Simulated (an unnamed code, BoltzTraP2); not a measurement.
# Carriers in RbZnBr3 (invented, started as perovskite), part 3 of 3

How do electrons and holes move in RbZnBr3 (invented, started as perovskite)? Find the band edges, their curvature and the transport coefficients against doping.

unnamed code; DFT PBEsol, scalar-relativistic, plane waves, PAW.

So far, gap on the ground-state mesh (eV): step 3 (relaxing the structure, smearing width 0.1 eV) 0.156; step 4 (relaxation, smearing width 0.01 eV) 0.153; step 5 (tight relaxation) 0.155; step 6 (band mesh and path) 0.155; step 7 (effective masses) 0.155.

**9. BoltzTraP2**

A public code on the same bands checks the own sums.

This step: DFT PBEsol, scalar-relativistic, plane waves, PAW; rigid bands, constant relaxation time (BoltzTraP2 26.3.1).

Launch:

```bash
> btp2 -vv -n 4 interpolate -m 10 -e -0.1 -E 0.1 boltztrap.boltztrap
> btp2 -vv -n 4 integrate interpolation.bt2 300:801:250
```

Numbers of over 12 decimals in the logs are rounded to 6 here.

Output:

```text
[... loader messages cut ...]
INFO    │ successfully loaded a VASP calculation
INFO    │ Fermi energy: 0.138116
INFO    │ Number of independent second-order linear response tensors: 1
INFO    │ Nvalence (before BANDANA) = 42.0
INFO    │ BANDANA output
INFO    │ 13 0.00685812 0.055232 True
INFO    │ 14 0.00685812 0.065773 True
INFO    │ 15 0.054669 0.102051 True
INFO    │ 16 0.067811 0.125904 True
INFO    │ 17 0.081557 0.125904 True
INFO    │ 18 0.086965 0.135264 True
INFO    │ 19 0.104653 0.135264 True
INFO    │ 20 0.108037 0.135264 True
INFO    │ 21 0.140943 0.330859 True
INFO    │ Nvalence (after BANDANA chops off low and high lying bands) = 16.0
INFO    │ there are 56 irreducible k points in the input
INFO    │ 560 irreducible k points have been requested
INFO    │ 48 unique rotations
INFO    │ 26880 total k points in the sphere
INFO    │ 740 irreducible k points have been generated
INFO    │ the interpolation took 0.0523 s
INFO    │ about to save the results to <dir>
INFO    │ saving the results took 0.0512 s
INFO    │ successfully loaded a BT2 calculation
INFO    │ Fermi energy: 0.138116
INFO    │ sucessfully loaded interpolation.bt2
INFO    │ rebuilding the bands took 0.354 s
INFO    │ computing the DOS took 0.204 s
INFO    │ smoothing the DOS took 0.000525 s
INFO    │ Temperatures: [300. 550. 800.]
INFO    │ Fermi level from DFT: 0.138116
INFO    │ Refined Fermi level: 0.137988
INFO    │ Intrinsic chemical potential for each T: [0.14096001 0.14364705 0.14632414]
INFO    │ Chemical potentials: [0.03030345 0.03077784 0.03125222 0.0317266  0.03220098 0.03267537
INFO    │  ...
INFO    │ computing the FD moments took 0.14 s
INFO    │ trace output file: interpolation.trace
INFO    │ conductivity/seebeck output file: interpolation.condtens
INFO    │ Hall coefficient output file: interpolation.halltens
INFO    │ JSON output file: interpolation.btj
```

Wall time 3.9 s (4 threads of Intel Xeon Platinum 8488C (Sapphire Rapids), shared host); peak memory 0.59 GiB; 4.7 s of CPU time.

Resolved: 1.6 or more steps of the interpolation mesh to the thermal or Fermi wavevector, and some 400 points in the thermal shell; interpolated between the rows of .condtens and .halltens to the stated doping; x, y and z agree. Transport, by row:

| T (K) | doping (cm^-3, + holes) | mu - E_VBM (eV) | S x (uV/K) | sigma/tau x (1/(Ω m s)) | kappa_e/tau x (W/(m K s)) | R_H xyz, B along z (cm³/C) | resolved by the mesh |
| --- | --- | --- | --- | --- | --- | --- | --- |
| 300 | -1.00e21 | 1.639 | -21.4 | 8.05e19 | 5.63e14 | -0.00594 | yes |
| 300 | -3.00e20 | 1.005 | -26 | 3.51e19 | 2.06e14 | -0.0181 | no |
| 300 | -1.00e20 | 0.6478 | -12.6 | 1.50e19 | 8.74e13 | -0.0558 | no |
| 300 | -3.00e19 | 0.4164 | -59.3 | 5.08e18 | 3.53e13 | -0.21 | no |
| 300 | -1.00e19 | 0.2897 | -88.3 | 2.14e18 | 1.20e13 | -0.586 | no |
| 300 | -1.00e18 | 0.176 | -171.7 | 3.28e17 | 3.69e12 | -4.32 | no |
| 300 | 1.00e18 | 0.1379 | -77.2 | 1.30e17 | 6.71e12 | -8.61 | no |
| 300 | 1.00e19 | 0.0874 | 426.5 | 2.15e17 | 5.04e12 | -0.0924 | yes |
| 300 | 3.00e19 | 0.0586 | 395 | 5.98e17 | 4.46e12 | 0.133 | yes |
| 300 | 1.00e20 | 0.0254 | 301.3 | 1.96e18 | 1.03e13 | 0.047 | yes |
| 300 | 3.00e20 | -0.0088 | 212.1 | 5.75e18 | 3.00e13 | 0.0156 | yes |
| 300 | 1.00e21 | -0.0599 | 121.5 | 1.82e19 | 1.04e14 | 0.00441 | yes |
| 550 | -1.00e21 | 1.635 | -19.7 | 7.91e19 | 1.04e15 | -0.00607 | yes |
| 550 | -3.00e20 | 0.9999 | -29.2 | 3.21e19 | 4.01e14 | -0.02 | yes |
| 550 | -1.00e20 | 0.6431 | -37.9 | 1.36e19 | 1.70e14 | -0.0613 | no |
| 550 | -3.00e19 | 0.4057 | -76.8 | 5.02e18 | 6.44e13 | -0.211 | no |
| 550 | -1.00e19 | 0.2879 | -105 | 2.28e18 | 3.73e13 | -0.52 | no |
| 550 | -1.00e18 | 0.2372 | -103.4 | 1.43e18 | 4.36e13 | -0.824 | no |
| 550 | 1.00e18 | 0.2235 | -90.6 | 1.26e18 | 4.85e13 | -0.913 | no |
| 550 | 1.00e19 | 0.1892 | -10 | 9.63e17 | 6.49e13 | -0.991 | yes |
| 550 | 3.00e19 | 0.1481 | 183.5 | 9.56e17 | 7.36e13 | -0.499 | yes |
| 550 | 1.00e20 | 0.092 | 320.6 | 1.95e18 | 5.27e13 | -0.00636 | yes |
| 550 | 3.00e20 | 0.0356 | 272.7 | 5.39e18 | 6.27e13 | 0.0119 | yes |
| 550 | 1.00e21 | -0.0377 | 180.6 | 1.73e19 | 1.77e14 | 0.00399 | yes |
| 800 | -1.00e21 | 1.631 | -23.2 | 7.87e19 | 1.52e15 | -0.0061 | yes |
| 800 | -3.00e20 | 0.9934 | -38.8 | 3.14e19 | 5.94e14 | -0.0205 | yes |
| 800 | -1.00e20 | 0.6344 | -58.8 | 1.33e19 | 2.47e14 | -0.0625 | yes |
| 800 | -3.00e19 | 0.407 | -92.1 | 5.42e18 | 1.25e14 | -0.186 | no |
| 800 | -1.00e19 | 0.3318 | -90 | 3.64e18 | 1.34e14 | -0.285 | no |
| 800 | -1.00e18 | 0.3038 | -77.5 | 3.13e18 | 1.50e14 | -0.325 | no |
| 800 | 1.00e18 | 0.2983 | -73.6 | 3.04e18 | 1.54e14 | -0.332 | no |
| 800 | 1.00e19 | 0.2752 | -50.4 | 2.72e18 | 1.73e14 | -0.355 | no |
| 800 | 3.00e19 | 0.2386 | 15.2 | 2.38e18 | 2.09e14 | -0.345 | yes |
| 800 | 1.00e20 | 0.1699 | 202.9 | 2.64e18 | 2.27e14 | -0.133 | yes |
| 800 | 3.00e20 | 0.0929 | 282.6 | 5.44e18 | 1.75e14 | -0.00212 | yes |
| 800 | 1.00e21 | -0.0035 | 219.9 | 1.66e19 | 2.65e14 | 0.00335 | yes |

Where its mesh resolves the carriers it lies within 2 µV/K of the own sums, in the mean over directions.

**10. Summary of results**

- gap: 0.154 eV, indirect
- valence-band maximum: R
- conduction-band minimum: Γ
- electron masses (mₑ): 0.0997, 0.0997, 0.0997
- hole masses along [100], from the top branch down (mₑ): 19.7, 0.601, 0.601
- hole masses along [111], from the top branch down (mₑ): 1.57, 0.745, 0.745
- Seebeck coefficient at 300 K, p-type 1e19 cm⁻³ (x, y, z): 426, 426, 426 µV/K

RbZnBr3 (invented, started as perovskite) has an indirect gap of 0.15 eV at this level, from R to Γ. The conduction valley is nearly isotropic. It turns non-parabolic quickly (1.2 per eV), so the mass rises with filling. The valence top is 3-fold degenerate, so holes have several branches whose masses depend on direction. Spin–orbit coupling, left out here, would split a branch off, which lowers the hole density of states and the p-type Seebeck coefficient. At 1e20 cm⁻³ and 300 K the power factor over τ is larger for holes, by a factor of 24; equal relaxation times are assumed, which favours heavy bands. At low doping and high temperature, carriers excited across this gap cut the Seebeck coefficient and raise the Lorenz number. BoltzTraP2 and the finer own interpolation differ by 0 µV/K in the median over 5 shared points, 2 at most. Semilocal functionals usually give gaps that are too small, and light masses that are too light along with them. Spin–orbit coupling is left out, which can shift and split bands of the heavier elements. The structure was built on a prototype and is not known to exist; its stability against other structures was not tested.

[Launcher and loader lines and one remark on files are left out of these logs.]

[Logs are printed without paths, hosts, clocks, repeated set-up lines and the standing remarks that a program may print on its own settings, such as how far it seeks lower states.]

[Hosts, paths, dates, database ids (printed as entryN), source tags and the programs' standing remarks are cut or masked in the printed files.]
